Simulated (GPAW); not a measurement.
# Hf2COS MXene monolayer in an electric field

How does Hf2COS MXene monolayer screen a perpendicular field?

Program: GPAW 26.7.0. Level of theory: GPAW, PAW setups; layer in a repeated cell with vacuum, relaxation of atoms and in-plane cell, in the first sound run; inputs show where later runs differ. Results are calculated unless marked as measured.

### 1. The structure

The cell holds 5 atoms: 1 S, 2 Hf, 1 C and 1 O. Its edges and angles: a = 3.289 Å, b = 3.289 Å, c = 19.587 Å, α = 90.0°, β = 90.0°, γ = 120.0°. Vacuum lies along c.

### 2. Relaxing the atoms

The atoms are relaxed first, since the surface dipole, and with it the work function, follows the positions of the outer layers.

run.py

```python
import json
import numpy as np
from ase import Atoms
from ase.filters import FrechetCellFilter
from ase.optimize import BFGS
from gpaw import GPAW, PW

slab = Atoms(
    ['S', 'Hf', 'C', 'Hf', 'O'],
    positions=[
        [-0.00000, 1.89891, 7.00000],
        [1.64450, 0.94945, 8.81240],
        [0.00000, 0.00000, 10.11015],
        [-0.00000, 1.89891, 11.40790],
        [1.64450, 0.94945, 12.58662]],
    cell=[[3.289, 0.0, 0.0], [-1.6445, 2.84836, 0.0], [0.0, 0.0, 19.5866]],
    pbc=[True, True, True])

slab.calc = GPAW(mode=PW(600), xc='PBE', kpts={'size': (12, 12, 1), 'gamma': True},
                 occupations={'name': 'fermi-dirac', 'width': 0.05}, nbands='160%',
                 convergence={'density': 1e-05}, maxiter=200,
                 symmetry={'tolerance': 1e-3}, txt='slab.txt')
result = {}
# The in-plane cell is free; stress needs a cell that repeats along all three vectors
path = []
opt = BFGS(FrechetCellFilter(slab, mask=[1, 1, 0, 0, 0, 1]), maxstep=0.2)
opt.attach(lambda: path.append((slab.get_potential_energy(), slab.positions.tolist(), slab.get_forces().tolist())))
result['relaxed'] = bool(opt.run(fmax=0.02, steps=45))
result['path'] = path
result['cell'] = slab.cell.tolist()
print('in-plane lattice', slab.cell.cellpar().round(4)[[0, 1, 5]])
energy = slab.get_potential_energy()
fermi = slab.calc.get_fermi_level()
v = slab.calc.get_electrostatic_potential().mean((0, 1)) - fermi
n = slab.calc.get_pseudo_density().mean((0, 1))
L = slab.cell[2, 2]
z = np.arange(len(v)) * L / len(v)
low, high = slab.positions[:, 2].min(), slab.positions[:, 2].max()
below, above = np.interp([low - 4.8, high + 4.8], z, v)
slopes = [np.interp(x, z, np.gradient(v, z)) for x in (low - 4.8, high + 4.8)]
eps = np.array([[slab.calc.get_eigenvalues(k, s) for k in range(len(slab.calc.get_ibz_k_points()))]
                for s in range(slab.calc.get_number_of_spins())]) - fermi
top, bottom = eps[eps < 0].max(), eps[eps > 0].min()
dipole = slab.get_dipole_moment()[2]
print(f'energy {energy:.4f} eV, Fermi level {fermi:.4f} eV, dipole {dipole:.5f} e A')
print(f'potential 4.8 A off the faces, from the Fermi level: lower {below:.4f} eV, upper {above:.4f} eV')
print(f'slope of the potential there: lower {slopes[0]:.5f}, upper {slopes[1]:.5f} eV/A')
print(f'nearest levels on the mesh: {top:.4f} and {bottom:.4f} eV')
print('magnetic moment', round(slab.get_magnetic_moment(), 3))
result.update(energy=energy, fermi=fermi, dipole=dipole, below=below, above=above, slopes=slopes, edges=[top, bottom],
              z=z.tolist(), v=v.tolist(), n=n.tolist(), positions=slab.positions.tolist(),
              forces=slab.get_forces(apply_constraint=False).tolist(), moments=slab.get_magnetic_moments().tolist())
json.dump(result, open('result.json', 'w'))
```

Launch:

```sh
> OMP_NUM_THREADS=1 OPENBLAS_NUM_THREADS=1 python run.py
```

The program printed:

```text
Step          Energy          fmax
BFGS:    0      -41.400031        4.287720
BFGS:    1      -41.782963        2.016437
BFGS:    2      -41.955221        0.653164
BFGS:    3      -41.970046        0.498251
BFGS:    4      -42.037398        0.498190
BFGS:    5      -42.049791        0.399902
BFGS:    6      -42.065645        0.108263
BFGS:    7      -42.066665        0.056527
BFGS:    8      -42.067132        0.045720
BFGS:    9      -42.067891        0.033882
BFGS:   10      -42.068407        0.021185
BFGS:   11      -42.068513        0.008683
in-plane lattice [  3.3434   3.3434 120.    ]
energy -42.0660 eV, Fermi level 0.1482 eV, dipole 0.11056 e A
potential 4.8 A off the faces, from the Fermi level: lower 5.6169 eV, upper 5.1117 eV
slope of the potential there: lower 0.10551, upper 0.10605 eV/A
nearest levels on the mesh: -0.1200 and 0.0170 eV
magnetic moment 0.0
```

Run time: 9.1 min. Hardware: 1 thread of AMD EPYC 7R13 (Zen 3), shared host; peak memory 0.45 GiB.

This step gave:

```yaml
dipole_along_the_normal: 0.1106 e·Å
levels_nearest_the_fermi_level_on_the_mesh: -0.1200, 0.01701 eV from the Fermi level
```

The electrostatic potential energy of an electron (without an applied field's), less the Fermi level, planar mean oscillates, so the rows of the table below give means over windows of 0.5 Å about each position, cut where the curve ends. Its maxima inside the range that stand out by 2 % of the span (Å: eV): 7.87: -5.09, 9.62: -5.83, 10.58: -5.28. Its minima: 7.17: -16.1, 8.74: -20.5, 10.06: -9.53, 11.45: -21.1.

The electrostatic potential energy of an electron (without an applied field's), less the Fermi level, planar mean by z; means over each step:

```
z (Å)  electrostatic potential energy of an electron (without an applied field's), less the Fermi level, planar mean (eV)
  0.0                                                                                                                5.38
  0.5                                                                                                                5.42
  1.0                                                                                                                5.47
  1.5                                                                                                                5.52
  2.0                                                                                                                5.58
  2.5                                                                                                                5.63
  3.0                                                                                                                5.68
  3.5                                                                                                                5.74
  4.0                                                                                                                5.79
  4.5                                                                                                                5.83
  5.0                                                                                                                5.84
  5.5                                                                                                                5.70
  6.0                                                                                                                4.77
  6.5                                                                                                               0.259
  7.0                                                                                                               -11.9
  7.5                                                                                                               -10.2
  8.0                                                                                                               -6.61
  8.5                                                                                                               -16.2
  9.0                                                                                                               -17.2
  9.5                                                                                                               -7.51
 10.0                                                                                                               -8.33
 10.5                                                                                                               -6.19
 11.0                                                                                                               -12.0
 11.5                                                                                                               -20.1
 12.0                                                                                                               -14.7
 12.5                                                                                                               -9.10
 13.0                                                                                                                1.30
 13.5                                                                                                                4.13
 14.0                                                                                                                4.67
 14.5                                                                                                                4.81
 15.0                                                                                                                4.88
 15.5                                                                                                                4.93
 16.0                                                                                                                4.99
 16.5                                                                                                                5.04
 17.0                                                                                                                5.09
 17.5                                                                                                                5.14
 18.0                                                                                                                5.20
 18.5                                                                                                                5.25
 19.0                                                                                                                5.30
```

The pseudo valence density, planar mean by z:

```
z (Å)  pseudo valence density, planar mean (e/Å³)
 0.00                                           0
 0.52                                           0
 1.05                                           0
 1.57                                           0
 2.10                                           0
 2.62                                      1.9e-6
 3.15                                      7.4e-6
 3.67                                      3.8e-5
 4.20                                      1.9e-4
 4.72                                     0.00101
 5.25                                     0.00546
 5.77                                      0.0300
 6.30                                       0.148
 6.82                                       0.380
 7.34                                       0.427
 7.87                                       0.421
 8.39                                       0.695
 8.92                                        1.01
 9.44                                       0.479
 9.97                                       0.469
10.49                                       0.438
11.02                                       0.595
11.54                                        1.11
12.07                                       0.842
12.59                                       0.676
13.12                                       0.136
13.64                                      0.0205
14.17                                     0.00336
14.69                                      5.9e-4
15.21                                      1.1e-4
15.74                                      2.0e-5
16.26                                      3.9e-6
16.79                                           0
17.31                                           0
17.84                                           0
18.36                                           0
18.89                                           0
19.41                                           0
```

The relaxation lowered the energy of the cell by 0.671 eV (energies extrapolated to zero smearing; the optimiser's log prints free energies). The largest force left on a free atom is 0.0087 eV/Å.

### 3. Plane waves, PBE

With the geometry fixed, the planar mean of the potential gives the vacuum level on each side.

This step: GPAW, PAW setups; slab in vacuum (GPAW 26.7.0).

The cell differs from the one that the last finished run ended in (c 19.587 → 19.211 Å).

run.py, as its differences from that of step 2:

```diff
@@ -3,4 +3,2 @@
 from ase import Atoms
-from ase.filters import FrechetCellFilter
-from ase.optimize import BFGS
 from gpaw import GPAW, PW
@@ -10,23 +8,16 @@
     positions=[
-        [-0.00000, 1.89891, 7.00000],
-        [1.64450, 0.94945, 8.81240],
-        [0.00000, 0.00000, 10.11015],
-        [-0.00000, 1.89891, 11.40790],
-        [1.64450, 0.94945, 12.58662]],
-    cell=[[3.289, 0.0, 0.0], [-1.6445, 2.84836, 0.0], [0.0, 0.0, 19.5866]],
-    pbc=[True, True, True])
+        [-0.00000, 1.93033, 7.00000],
+        [1.67171, 0.96516, 8.59983],
+        [-0.00000, -0.00000, 9.92444],
+        [-0.00000, 1.93033, 11.30779],
+        [1.67171, 0.96516, 12.21068]],
+    cell=[[3.34342, 0.0, 0.0], [-1.67171, 2.89549, 0.0], [0.0, 0.0, 19.2107]],
+    pbc=[True, True, False])
 
-slab.calc = GPAW(mode=PW(600), xc='PBE', kpts={'size': (12, 12, 1), 'gamma': True},
+slab.calc = GPAW(mode=PW(500), xc='PBE', kpts={'size': (12, 12, 1), 'gamma': True},
                  occupations={'name': 'fermi-dirac', 'width': 0.05}, nbands='160%',
                  convergence={'density': 1e-05}, maxiter=200,
+                 poissonsolver={'dipolelayer': 'xy'},
                  symmetry={'tolerance': 1e-3}, txt='slab.txt')
 result = {}
-# The in-plane cell is free; stress needs a cell that repeats along all three vectors
-path = []
-opt = BFGS(FrechetCellFilter(slab, mask=[1, 1, 0, 0, 0, 1]), maxstep=0.2)
-opt.attach(lambda: path.append((slab.get_potential_energy(), slab.positions.tolist(), slab.get_forces().tolist())))
-result['relaxed'] = bool(opt.run(fmax=0.02, steps=45))
-result['path'] = path
-result['cell'] = slab.cell.tolist()
-print('in-plane lattice', slab.cell.cellpar().round(4)[[0, 1, 5]])
 energy = slab.get_potential_energy()
```

The program printed:

```text
energy -41.7100 eV, Fermi level 0.2726 eV, dipole 0.07349 e A
potential 4.8 A off the faces, from the Fermi level: lower 6.0288 eV, upper 4.6525 eV
slope of the potential there: lower 0.00008, upper 0.00031 eV/A
nearest levels on the mesh: -0.1144 and 0.0154 eV
magnetic moment 0.0
```

Run time: 59 s. Hardware: 1 thread; peak memory 0.25 GiB.

Numbers from this step:

| Item | Value |
| --- | --- |
| dipole along the normal | 0.07349 e·Å |
| levels nearest the Fermi level on the mesh | -0.1144, 0.01538 eV from the Fermi level |
| upper work function | 4.653 eV |
| lower work function | 6.029 eV |

The electrostatic potential energy of an electron (without an applied field's), less the Fermi level, planar mean oscillates, so the rows of the table below give means over windows of 0.5 Å about each position, cut where the curve ends. Its maxima inside the range that stand out by 2 % of the span (Å: eV): 2.31: 6.03, 7.68: -5.08, 9.51: -5.81, 10.37: -5.28. Its minima: 7.01: -16.1, 8.64: -20.4, 9.89: -9.58, 11.33: -21.2.

Electrostatic potential energy of an electron (without an applied field's), less the Fermi level, planar mean against z; means over each step:

```
z (Å)  electrostatic potential energy of an electron (without an applied field's), less the Fermi level, planar mean (eV)
  0.0                                                                                                                5.59
  0.5                                                                                                                5.99
  1.0                                                                                                                6.03
  1.5                                                                                                                6.03
  2.0                                                                                                                6.03
  2.5                                                                                                                6.03
  3.0                                                                                                                6.03
  3.5                                                                                                                6.03
  4.0                                                                                                                6.03
  4.5                                                                                                                6.01
  5.0                                                                                                                5.94
  5.5                                                                                                                5.61
  6.0                                                                                                                3.92
  6.5                                                                                                               -3.38
  7.0                                                                                                               -14.1
  7.5                                                                                                               -7.24
  8.0                                                                                                               -9.11
  8.5                                                                                                               -18.8
  9.0                                                                                                               -13.5
  9.5                                                                                                               -6.65
 10.0                                                                                                               -8.32
 10.5                                                                                                               -6.56
 11.0                                                                                                               -16.0
 11.5                                                                                                               -19.0
 12.0                                                                                                               -13.4
 12.5                                                                                                               -4.96
 13.0                                                                                                                2.79
 13.5                                                                                                                4.32
 14.0                                                                                                                4.59
 14.5                                                                                                                4.64
 15.0                                                                                                                4.65
 15.5                                                                                                                4.65
 16.0                                                                                                                4.65
 16.5                                                                                                                4.65
 17.0                                                                                                                4.65
 17.5                                                                                                                4.65
 18.0                                                                                                                4.65
 18.5                                                                                                                4.65
 19.0                                                                                                                4.85
```

The pseudo valence density, planar mean by z:

z (Å), pseudo valence density, planar mean (e/Å³) and a bar:
```
        3       0.00 
        4       0.00 
        5       0.00 
        6       0.11 ####
        7       0.38 #############
        8       0.50 #################
        9       0.69 ########################
       10       0.47 ################
       11       0.79 ############################
       12       0.86 ##############################
       13       0.12 ####
       14       0.00 
       15       0.00 
       16       0.00
```

Force by atom:

```
atom  x (eV/Å)  y (eV/Å)  z (eV/Å)    size
  S1    0.0000    0.0000    0.0124  0.0124
 Hf2    0.0000    0.0000   -0.0272  0.0272
  C3    0.0000    0.0000    0.0363  0.0363
 Hf4    0.0000    0.0000   -0.0681  0.0681
  O5    0.0000    0.0000    0.0859  0.0859
```

The potential is flat to 3.1e-4 eV/Å where it is read, so the vacuum is wide enough.

(Continued in part 2 of 3.)

[Logs are printed without paths, hosts, clocks, repeated set-up lines and the standing remarks that a program may print on its own settings, such as how far it seeks lower states.]

[Hosts, paths, dates, database ids (printed as entryN), source tags and the programs' standing remarks are cut or masked in the printed files.]
